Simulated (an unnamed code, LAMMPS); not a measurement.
# A ladder of settings on amorphous Si (127 atoms), part 2 of 2

One fixed geometry of amorphous Si (127 atoms) is solved on a ladder of settings.

unnamed code; Kohn-Sham DFT, PBE, PAW (set soft_2), plane waves.

The cell: 127 Si. The quench rate of 10 K/ps is orders of magnitude faster than experiment. The network of bonds at the start is that of the classical potential that made the cell. Only the Γ point is sampled, in a cell whose shortest periodic width is 14 Å.

So far. Step 5 (Functional HSE06): The refusal is over memory: the job needs 11.12 GiB where 8.00 GiB were allowed. Step 6 (Functional r2SCAN (500 eV)): Forces differ from the reference by 67 meV/Å r.m.s., 13 % of their size; the pressure by -1.1 GPa. It took 1.9 min and 12 cycles; the reference's time can't be set against it, since the two runs asked for unlike analyses.

**7. Functional LDA**

LDA has no gradient correction and tends to overbind.

This step: Kohn-Sham DFT, LDA, PAW (set soft_2), plane waves (unnamed code).

input.yaml

```yaml
crystal:
  lattice:
    - [13.7871, 0.0, 0.0]
    - [0.0, 13.7871, 0.0]
    - [0.0, 0.0, 13.7871]
  atoms:
    [... the 127 atom lines of step 3 ...]
kpoints:
  mp_grid: { grid: [1, 1, 1] }
hamiltonian:
  xc: lda
scf:
  occupations: { method: gaussian, width: 0.025 }
output:
  forces: true
  stress: true
  populations: true
  dos:
    method: { smearing: { sigma: 0.08 } }
    de: 0.1
    projected: { site_lists: { Si: [Si] } }
  eigenvalues: true
```

Run with:

```sh
$ dft run input.yaml --threads 4 --pin off --max-ram 8192MiB --backend cpu --events-out ev --progress --plain --runs-dir out
```

Numbers of over 12 decimals in the logs are rounded to 6 here.

The program printed:

```text
[...]
Crystal: 127 atoms, lattice volume = 2620.709 Å³
Basis set: ecut = 420 eV, 51219 PW (Γ)
Bands: 381, of which v1, the nominal top of the filled ones, is band 254 counted from 1 (253 counted from 0)
Symmetry: 1 space group operations
[...]
k-points: 1
[...]
SCF iter   1: F=—  HF=-77266.672519 eV  |F-HF|=—  |Δ(HF+E_count)|=         —  Δρ=4.70e-3  dr2=1.20e0  ethr=1.77e-3  ⟨swp⟩=6.0  Hψ=1768  notcnv=0  defer=63
[...]
SCF iter   8: F=—  HF=-77266.438934 eV  |F-HF|=—  |Δ(HF+E_count)|=   6.59e-8  Δρ=1.39e-6  dr2=1.42e-7  ethr=8.74e-10  ⟨swp⟩=3.0  Hψ=467  notcnv=0  defer=122
SCF iter   9: F=-77266.438934 eV  HF=-77266.438934 eV  |F-HF|=5.60e-9  |Δ(HF+E_count)|=   9.74e-9  Δρ=3.72e-7  dr2=1.26e-8  ethr=1.97e-11  ⟨swp⟩=16.0  Hψ=2318  notcnv=0
SCF 1 converged in 9 iterations: F = -77266.438934 eV  dr2 = 1.26e-8
[...]
SCF converged after 9 iterations
Free energy (F): -77266.438934 eV
[...]
Internal energy: -77266.435729 eV  (E = F + TS)
E sigma→0 (E₀):  -77266.437332 eV
Entropy (-TS):   -0.003205 eV (-0.025 meV/atom)
Fermi energy:    5.965267 eV
[...]
Σ components = -77266.438934   (vs F -77266.438934, Δ=0.00e0)
--- Forces (eV/Å), atoms counted from 1 ---
  atom   1  Si     0.35869292     0.55789963     0.02755440
  atom   2  Si     0.02945458    -0.45775170    -0.23491248
  atom   3  Si     1.31154666    -0.10249387    -0.11665697
  atom   4  Si     0.31354787    -0.07985377    -0.60071367
[...]
atom 127  Si    -0.00916292    -0.19819520     0.43962325
  max |Σ_I F_I| component: 7.34e-5 eV/Å
--- Stress (GPa, compression-positive) ---
       -4.731323       0.820902       1.670726
        0.820902      -3.420931      -0.823400
        1.670726      -0.823400      -3.216658
  P = ⅓ Tr σ = -3.7896 GPa (-37.896 kbar)
--- Band table (eV) ---
[...]
--- Löwdin populations: 127 sites ---
  site symbol       q [e]
     0     Si      3.9611
     1     Si      3.9169
     2     Si      3.9048
[...]
126     Si      3.9816
  spilling = 0.010929 (of n_electrons = 508.000000)
```

Run time: 39 s. Hardware: 4 threads of Arm Neoverse V2, shared host; peak memory 2.6 GiB.

Forces differ from the reference by 34 meV/Å r.m.s., 6.8 % of their size; the pressure by -3.2 GPa.

**8. Functional PBEsol**

PBEsol restores the gradient expansion of exchange for slowly varying densities and usually gives shorter bonds in solids than PBE.

This step: Kohn-Sham DFT, PBEsol, PAW (set soft_2), plane waves (unnamed code).

Edit input.yaml of step 7 so:

```diff
@@ -10,3 +10,3 @@
 hamiltonian:
-  xc: lda
+  xc: pbesol
 scf:
```

The program printed:

```text
[...]
Crystal: 127 atoms, lattice volume = 2620.709 Å³
Basis set: ecut = 420 eV, 51219 PW (Γ), exchange–correlation on 192×192×192 points (8 copies of the dense FFT grid, shifted against one another)
Bands: 381, of which v1, the nominal top of the filled ones, is band 254 counted from 1 (253 counted from 0)
Symmetry: 1 space group operations
[...]
k-points: 1
[...]
SCF iter   1: F=—  HF=-78899.200617 eV  |F-HF|=—  |Δ(HF+E_count)|=         —  Δρ=3.81e-3  dr2=1.14e0  ethr=1.77e-3  ⟨swp⟩=6.0  Hψ=1768  notcnv=0  defer=61
[...]
SCF iter   8: F=—  HF=-78899.003422 eV  |F-HF|=—  |Δ(HF+E_count)|=   1.44e-6  Δρ=2.35e-6  dr2=4.64e-7  ethr=1.16e-9  ⟨swp⟩=3.0  Hψ=609  notcnv=0  defer=122
SCF iter   9: F=-78899.003422 eV  HF=-78899.003422 eV  |F-HF|=1.32e-8  |Δ(HF+E_count)|=   2.15e-7  Δρ=7.31e-7  dr2=5.25e-8  ethr=1.97e-11  ⟨swp⟩=15.0  Hψ=2461  notcnv=0
SCF 1 converged in 9 iterations: F = -78899.003422 eV  dr2 = 5.25e-8
[...]
SCF converged after 9 iterations
Free energy (F): -78899.003422 eV
[...]
Internal energy: -78899.000468 eV  (E = F + TS)
E sigma→0 (E₀):  -78899.001945 eV
Entropy (-TS):   -0.002954 eV (-0.023 meV/atom)
Fermi energy:    6.097683 eV
[...]
Σ components = -78899.003422   (vs F -78899.003422, Δ=0.00e0)
--- Forces (eV/Å), atoms counted from 1 ---
  atom   1  Si     0.36597752     0.58560398    -0.03219166
  atom   2  Si     0.06395825    -0.40541298    -0.21786795
  atom   3  Si     1.34060307    -0.03426021    -0.16453246
  atom   4  Si     0.30273540    -0.07338944    -0.65406095
[...]
atom 127  Si    -0.01179103    -0.20790158     0.43361782
  max |Σ_I F_I| component: 1.15e-5 eV/Å
--- Stress (GPa, compression-positive) ---
       -3.312046       0.829531       1.655391
        0.829531      -2.060116      -0.800657
        1.655391      -0.800657      -1.883582
  P = ⅓ Tr σ = -2.4186 GPa (-24.186 kbar)
--- Band table (eV) ---
[...]
--- Löwdin populations: 127 sites ---
  site symbol       q [e]
     0     Si      3.9607
     1     Si      3.9161
     2     Si      3.9031
[...]
126     Si      3.9817
  spilling = 0.011015 (of n_electrons = 508.000000)
```

The job ended after 42 s (4 threads; peak memory 2.8 GiB; 2.7 min of CPU time).

Forces differ from the reference by 18 meV/Å r.m.s., 3.5 % of their size; the pressure by -1.8 GPa.

**9. A run with a doubtful setting**

A doubtful change is made on purpose, to see how the program answers.

This step: Kohn-Sham DFT, PBE, PAW (set soft_2), plane waves (unnamed code).

input.yaml

```yaml
crystal:
  lattice:
    - [13.7871, 0.0, 0.0]
    - [0.0, 13.7871, 0.0]
    - [0.0, 0.0, 13.7871]
  atoms:
    [... the 127 atom lines of step 3 ...]
kpoints:
  mp_grid: { grid: [1, 1, 1], kspacing: 0.3 }
hamiltonian:
  xc: pbe
scf:
  occupations: { method: gaussian, width: 0.025 }
  max_iter: 50
output:
  forces: true
```

The program printed:

```text
Error: invalid value for `kpoints.mp_grid.kspacing`: mutually exclusive with `grid` — set one or the other
```

Elapsed: 0.03 s, on 4 threads; peak memory 0.07 GiB.

The run ended with an error.

The program's message: “Error: invalid value for `kpoints.mp_grid.kspacing`: mutually exclusive with `grid` — set one or the other”

The fault in the input: both a k-mesh and a spacing (kpoints.mp_grid.kspacing = 0.3). The fix is to take out kpoints.mp_grid.kspacing.

**10. Other settings**

This functional strengthens the gradient correction of exchange, which tends to weaken binding against PBE. Changed here: hamiltonian.xc = "revpbe" and scf.mixing.preconditioner = "kerker_dos".

This step: Kohn-Sham DFT, revPBE, PAW (set soft_2), plane waves (unnamed code).

input.yaml

```yaml
crystal:
  lattice:
    - [13.7871, 0.0, 0.0]
    - [0.0, 13.7871, 0.0]
    - [0.0, 0.0, 13.7871]
  atoms:
    [... the 127 atom lines of step 3 ...]
kpoints:
  mp_grid: { grid: [1, 1, 1] }
hamiltonian:
  xc: revpbe
scf:
  occupations: { method: gaussian, width: 0.025 }
  mixing: { preconditioner: kerker_dos }
output:
  forces: true
  stress: true
  populations: true
  dos:
    method: { smearing: { sigma: 0.08 } }
    de: 0.1
    projected: { site_lists: { Si: [Si] } }
  eigenvalues: true
```

The program printed:

```text
[...]
Crystal: 127 atoms, lattice volume = 2620.709 Å³
Basis set: ecut = 420 eV, 51219 PW (Γ), exchange–correlation on 192×192×192 points (8 copies of the dense FFT grid, shifted against one another)
Bands: 381, of which v1, the nominal top of the filled ones, is band 254 counted from 1 (253 counted from 0)
Symmetry: 1 space group operations
[...]
k-points: 1
[...]
SCF iter   1: F=—  HF=-80998.312173 eV  |F-HF|=—  |Δ(HF+E_count)|=         —  Δρ=3.70e-3  dr2=1.14e0  ethr=1.77e-3  ⟨swp⟩=6.0  Hψ=1768  notcnv=0  defer=58
SCF iter   2: F=—  HF=-80999.396472 eV  |F-HF|=—  |Δ(HF+E_count)|=    1.08e0  Δρ=6.20e-3  dr2=1.71e1  ethr=2.24e-4  ⟨swp⟩=3.0  Hψ=585  notcnv=0  defer=122  recentre
[...]
SCF iter  13: F=—  HF=-80998.189486 eV  |F-HF|=—  |Δ(HF+E_count)|=   6.79e-7  Δρ=1.72e-6  dr2=2.85e-7  ethr=2.61e-10  ⟨swp⟩=2.0  Hψ=419  notcnv=0  defer=122
SCF iter  14: F=-80998.189487 eV  HF=-80998.189487 eV  |F-HF|=3.06e-10  |Δ(HF+E_count)|=   1.35e-7  Δρ=7.88e-7  dr2=6.07e-8  ethr=1.97e-11  ⟨swp⟩=16.0  Hψ=2433  notcnv=0
SCF 1 converged in 14 iterations: F = -80998.189487 eV  dr2 = 6.07e-8
[...]
SCF converged after 14 iterations
Free energy (F): -80998.189487 eV
[...]
Internal energy: -80998.186727 eV  (E = F + TS)
E sigma→0 (E₀):  -80998.188107 eV
Entropy (-TS):   -0.002759 eV (-0.022 meV/atom)
Fermi energy:    6.260672 eV
[...]
Σ components = -80998.189487   (vs F -80998.189487, Δ=0.00e0)
--- Forces (eV/Å), atoms counted from 1 ---
  atom   1  Si     0.37583166     0.61073508    -0.02042078
  atom   2  Si     0.05217092    -0.43168681    -0.21628819
  atom   3  Si     1.40929333    -0.03153311    -0.15967760
  atom   4  Si     0.29951370    -0.05289537    -0.67765271
[...]
atom 127  Si    -0.00215237    -0.19089476     0.46439606
  max |Σ_I F_I| component: 1.14e-5 eV/Å
--- Stress (GPa, compression-positive) ---
       -0.485403       0.860720       1.722891
        0.860720       0.825080      -0.822942
        1.722891      -0.822942       1.028495
  P = ⅓ Tr σ = 0.4561 GPa (4.561 kbar)
--- Band table (eV) ---
[...]
--- Löwdin populations: 127 sites ---
  site symbol       q [e]
     0     Si      3.9599
     1     Si      3.9145
     2     Si      3.9020
[...]
126     Si      3.9788
  spilling = 0.011320 (of n_electrons = 508.000000)
```

The job ended after 48 s (4 threads; peak memory 2.8 GiB).

Forces differ from the reference by 11 meV/Å r.m.s., 2.1 % of their size; the pressure by +1.1 GPa.

Runs without a result: functional HSE06 (refused); functional HSE06 (refused).

**11. All settings compared**

Each row is set against the plane-wave reference (Kohn-Sham DFT, PBE, PAW (set soft_2), plane waves; r.m.s. force component 0.506 eV/Å). Times are for 4 threads of Arm Neoverse V2, shared host. The reference's time includes grids, which some other runs skip.

| run | Δ force, r.m.s. (meV/Å) | share of r.m.s. force (%) | Δ pressure (GPa) | Δ gap (eV) | cycles | time | host memory (GiB) |
| --- | --- | --- | --- | --- | --- | --- | --- |
| reference | - | - | - | - | 9 | 47 s | 2.8 |
| functional r2SCAN (500 eV) | 66.9 | 13.2 | -1.15 | 0.0045 | 12 | 1.9 min | 6.5 |
| functional LDA | 34.2 | 6.76 | -3.19 | -0.0022 | 9 | 39 s | 2.6 |
| functional PBEsol | 17.5 | 3.46 | -1.82 | -8.0e-4 | 9 | 42 s | 2.8 |
| hamiltonian.xc = "revpbe" and scf.mixing.preconditioner = "kerker_dos" | 10.8 | 2.14 | 1.06 | 3.0e-4 | 14 | 48 s | 2.8 |

**12. The reference in detail**

With the settings judged, the reference run is read for its physics.

Neighbours are counted within 2.88 Å (Si-Si).

Length of the force by element and coordination:

| element | coordination | atoms | mean length of the force (eV/Å) | spread | least | most |
| --- | --- | --- | --- | --- | --- | --- |
| Si | all | 127 | 0.806 | 0.344 | 0.0948 | 1.94 |
| Si | 4 | 121 | 0.801 | 0.339 | 0.0948 | 1.94 |
| Si | 5 | 6 | 0.916 | 0.411 | 0.234 | 1.46 |

The mean of these charges, 0.045 e, is only the charge that the projection spills.

Löwdin charges by element and coordination (they lack the spilled electrons, 0.045 e an atom on average):

| element | coordination | atoms | mean charge (e) | spread | least | most |
| --- | --- | --- | --- | --- | --- | --- |
| Si | all | 127 | 0.0448 | 0.0228 | -0.0384 | 0.0971 |
| Si | 4 | 121 | 0.045 | 0.0223 | -0.0384 | 0.0971 |
| Si | 5 | 6 | 0.0406 | 0.0306 | 0.0023 | 0.0768 |

States in the cell by windows of 1 eV, zero at the Fermi level; the larger projections on atomic orbitals stand beside the total:

| from (eV) | to (eV) | total | Si p | Si s |
| --- | --- | --- | --- | --- |
| -13 | -12 | 2.0 | 0.0 | 1.9 |
| -12 | -11 | 20.8 | 5.2 | 15.5 |
| -11 | -10 | 31.2 | 9.4 | 21.6 |
| -10 | -9 | 41.6 | 13.6 | 27.8 |
| -9 | -8 | 35.0 | 13.6 | 21.2 |
| -8 | -7 | 29.3 | 13.6 | 15.5 |
| -7 | -6 | 35.3 | 18.5 | 16.6 |
| -6 | -5 | 36.7 | 23.2 | 13.1 |
| -5 | -4 | 44.8 | 37.1 | 7.3 |
| -4 | -3 | 66.3 | 59.9 | 5.7 |
| -3 | -2 | 75.4 | 69.4 | 5.0 |
| -2 | -1 | 62.9 | 58.2 | 3.5 |
| -1 | 0 | 26.8 | 23.6 | 2.4 |
| 0 | 1 | 33.5 | 22.0 | 8.6 |
| 1 | 2 | 65.5 | 41.7 | 15.1 |
| 2 | 3 | 79.8 | 51.4 | 13.7 |

The curve was stored every 0.100 eV, coarse against its broadening of 0.08 eV, so these counts are rough.

The levels nearest the highest filled one (over half full), pooled over k-points and spins:

| level less the highest filled one (eV) | occupation |
| --- | --- |
| -0.497 | 2 |
| -0.447 | 2 |
| -0.371 | 2 |
| -0.300 | 2 |
| -0.0714 | 2 |
| 0 | 1.97 |
| 0.0759 | 0.032 |
| 0.129 | 0 |
| 0.279 | 0 |
| 0.379 | 0 |
| 0.443 | 0 |
| 0.553 | 0 |

Electrostatic potential energy in the ab plane at fractional z = 0.170, with atoms of Si within 0.2 Å of it. With pseudopotentials it is smooth inside the atoms' cores, unlike the true potential.

Values in eV, 13 rows by 16 columns, each cell a mean:
```
 -6   7   5   4   6  -1  -1 -22  -8  -8 -34  -6   6   8   1 -22
  9   9   6  -2   0 -29 -14   6   8   8   4 -17 -31   1   3   4
  9   8   0   2   7   4   6   9   8   7   5  -8 -19   4   5   7
  7   2 -36 -25   6   6   6   7   1   2   6   8   9   9   2  -3
  5   7  -3  -1 -20 -17   6   9   6   7   9   9   8   7  -4 -15
  9   9   9   6 -20 -18   7  10   9   7   8   7   1   1   7   7
  7   7   9   7   3   6   9   5 -10   0   8   8   5   7   9   9
  5   2   6   7   5   5   1  -4 -39 -17   7   9   8   7   8   9
  8   6   6   9   8   0 -19   0   2  -5 -23  -1 -10 -28   0   9
 10   9   9   8   4  -1   4   8   8  -6 -30  -4  -9 -25   1   9
 10   9   7 -12 -11   4   8   9   9   8   7   8   8   3   4   9
  8   5   1  -9  -8   6   7   8   9   9   8   9   8   0   1   6
-12  -3 -14   4   8   8   4 -14  -4  -1 -18   1   9   8  -1 -31
```
Columns run along a (13.8 Å; values clipped at the 3rd and 97th percentile), rows up along b (13.8 Å). Atoms in or near the plane, at fractional coordinates: Si at (0.83, 0.30), Si at (0.65, 0.98), Si at (0.76, 0.85), Si at (0.97, 0.00), Si at (0.53, 0.43), Si at (0.17, 0.72), Si at (0.65, 0.29), Si at (0.30, 0.61).

Valence density in the ab plane at fractional z = 0.170, with atoms of Si within 0.2 Å of it. It is the smooth field of the valence electrons, not physical close to the nuclei.

Ten even steps from '0' (0.01 e/Å³) to '9' (0.57 e/Å³), each cell a mean:
```
554333333222223577447887424652100024543
321112344456666887644445568975322123565
100001245679854664221112246885455434443
000001344556655542100001124641266544332
000013454322344421101122234665454333321
100135555321223321123455543333221112322
211254225542233222234677532110000123444
422245458876554321123444311000001134566
531122346775476310011221100001122345677
211000113553255210000111100123565433333
110000002467653100001222111236996421111
111110001355531000123443211135664210000
234432112344321112345664210012222110001
357753222233322235762245310000111111111
246764221112344568986577532111233432111
012332211112367666654578865444555653100
000111111113589864211246424777731353100
000000011234677532100135545655655652100
000000123577653211000023554322346642100
000001235688632110000001111100134543100
000012466556432211100000000001124454210
112235788643222232211000111111123455432
555556765321112345543222345421111235665
577655543110011356556666546631000124532
```
Columns run along a (13.8 Å), rows up along b (13.8 Å). Atoms in or near the plane, at fractional coordinates: Si at (0.83, 0.30), Si at (0.65, 0.98), Si at (0.76, 0.85), Si at (0.97, 0.00), Si at (0.53, 0.43), Si at (0.17, 0.72), Si at (0.65, 0.29), Si at (0.30, 0.61).

Löwdin charges run from -0.04 to +0.10 e, about a mean that is the spilled charge alone. Within 0.4 eV of the Fermi level the largest share is Si p (80 % of the projected weight).

**13. Structure statistics**

These statistics describe the geometry on which the runs were made.

Density 2.26 g/cm³, 20.64 Å³ an atom.

Pair distribution function in bins of 0.1 Å:

| r (Å) | total |
| --- | --- |
| 2.15 | 0.00 |
| 2.25 | 0.80 |
| 2.35 | 6.59 |
| 2.45 | 3.25 |
| 2.55 | 0.68 |
| 2.65 | 0.22 |
| 2.75 | 0.07 |
| 2.85 | 0.00 |
| 2.95 | 0.00 |
| 3.05 | 0.11 |
| 3.15 | 0.13 |
| 3.25 | 0.27 |
| 3.35 | 0.44 |
| 3.45 | 0.83 |
| 3.55 | 1.29 |
| 3.65 | 1.41 |
| 3.75 | 1.67 |
| 3.85 | 2.32 |
| 3.95 | 2.07 |
| 4.05 | 1.59 |
| 4.15 | 1.39 |
| 4.25 | 0.93 |
| 4.35 | 1.30 |
| 4.45 | 0.82 |
| 4.55 | 0.89 |
| 4.65 | 0.84 |
| 4.75 | 1.01 |
| 4.85 | 0.68 |
| 4.95 | 0.74 |
| 5.05 | 0.79 |
| 5.15 | 0.80 |
| 5.25 | 0.66 |
| 5.35 | 0.77 |
| 5.45 | 0.89 |
| 5.55 | 0.91 |
| 5.65 | 1.07 |
| 5.75 | 1.11 |
| 5.85 | 1.19 |
| 5.95 | 1.14 |
| 6.05 | 1.14 |
| 6.15 | 1.04 |
| 6.25 | 0.83 |
| 6.35 | 0.81 |
| 6.45 | 0.97 |

Bonds by pair of elements; cutoffs follow the first minimum of g(r), held within bounds set by covalent radii, and pairs that aren't listed don't count as bonded:

| pair A-B | cutoff (Å) | bonds | mean length (Å) | spread (Å) | shortest (Å) | B about A | A about B |
| --- | --- | --- | --- | --- | --- | --- | --- |
| Si-Si | 2.88 | 257 | 2.40 | 0.083 | 2.25 | 4.05 | 4.05 |

How many atoms have how many bonded neighbours:

| element | mean | 4 | 5 |
| --- | --- | --- | --- |
| Si | 4.05 | 121 | 6 |

Rings of the network by King's shortest-path rule, up to 12 atoms, one path for each pair of neighbours; H, halogens, alkali and alkaline-earth atoms are left out, and the last column divides by all other atoms, bonded or not:

| ring size (atoms) | rings | per network atom |
| --- | --- | --- |
| 3 | 2 | 0.016 |
| 4 | 3 | 0.024 |
| 5 | 59 | 0.465 |
| 6 | 112 | 0.882 |
| 7 | 56 | 0.441 |
| 8 | 4 | 0.031 |

The first peak of g(r) lies near 2.4 Å. By these cutoffs 95 % of Si atoms have 4 bonded neighbours. Rings of 6 atoms are the most common (47 % of those counted); sizes run from 3 to 8.

Local excerpt of 11 atoms (numbers count through the whole input) about Si37, whose charge lies farthest from its element's mean; x, y, z are measured from there.

| atom | x | y | z | distance (Å) | bonds | Löwdin charge (e) | Fx | Fy | Fz (eV/Å) |
| --- | --- | --- | --- | --- | --- | --- | --- | --- | --- |
| Si37 | 0.00 | 0.00 | 0.00 | 0.00 | 4 | -0.04 | -0.29 | 0.13 | 0.46 |
| Si86 | 2.26 | -0.17 | 0.27 | 2.28 | 4 | 0.07 | 0.74 | -0.01 | 0.47 |
| Si24 | -0.39 | 2.20 | 0.78 | 2.37 | 4 | 0.10 | 0.28 | -0.87 | -0.34 |
| Si118 | -1.10 | -1.61 | 1.39 | 2.40 | 4 | 0.04 | -0.35 | 0.44 | 0.06 |
| Si82 | -0.96 | 1.86 | -1.80 | 2.76 | 5 | 0.08 | 0.30 | -0.97 | 0.89 |
| Si93 | -2.91 | -0.06 | 1.41 | 3.24 | 4 | 0.07 | -0.11 | -0.42 | 0.31 |
| Si76 | -0.13 | 0.12 | -3.35 | 3.35 | 4 | 0.06 | -0.68 | 0.68 | 0.39 |
| Si58 | -2.07 | -1.13 | -2.66 | 3.56 | 4 | 0.07 | -0.21 | -0.20 | -0.59 |
| Si109 | -3.50 | -0.21 | -0.93 | 3.63 | 4 | 0.04 | 0.53 | -0.21 | 0.10 |
| Si33 | 3.10 | 1.01 | -1.60 | 3.63 | 4 | 0.04 | -0.23 | -0.09 | -0.37 |
| Si94 | 2.86 | -2.41 | -0.14 | 3.74 | 4 | 0.04 | 0.58 | -0.21 | -0.67 |

The column of bonds counts only the pairs Si-Si within 2.88 Å; other neighbours, such as metal atoms beside each other in a compound, aren't counted, and periodic images can show an atom twice.

**14. Results**

```
free energy per atom                             : -635.5601 eV/atom
pressure                                         : -0.6001 GPa
r.m.s. force component                           : 0.5061 eV/Å
spacing of highest filled and lowest empty level : 0.0759 eV
wall time of the 5 DFT runs                      : 4.8 min
```

Changes of model move the forces as follows: hamiltonian.xc = "revpbe" and scf.mixing.preconditioner = "kerker_dos" (2.1 %), functional PBEsol (3.5 %), functional LDA (6.8 %) and functional r2SCAN (500 eV) (13 %). No finished run tests a higher cutoff or a denser k-mesh on its own, so convergence there is open.

The highest filled and lowest empty levels lie only 0.076 eV apart (at Γ alone), which on so few k-points needn't be a gap. Counting bonds as in the table, 95 % of Si atoms have 4 bonded neighbours.

What to keep in mind: The force components of 0.51 eV/Å r.m.s. hold both thermal displacement and the mismatch between the potential that made the cell and DFT. The pressure of a single frame lacks the kinetic term.

Calculation beside experiment:

| quantity | measured | this cell | difference | method of the measurement |
| --- | --- | --- | --- | --- |
| number of Si about Si | 3.9 | 4.05 | +3.8 % | X-ray diffraction |

The cell differs from the measured neighbour counts by up to 3.8 %. The network comes from the model that made the cell; DFT did not move the atoms, so distances and counts test that model. Our coordination numbers hang on a cutoff, and experiments count neighbours in their own ways.

[Logs are printed without paths, hosts, clocks, repeated set-up lines and the standing remarks that a program may print on its own settings, such as how far it seeks lower states.]

[Hosts, paths, dates, database ids (printed as entryN), source tags and the programs' standing remarks are cut or masked in the printed files.]
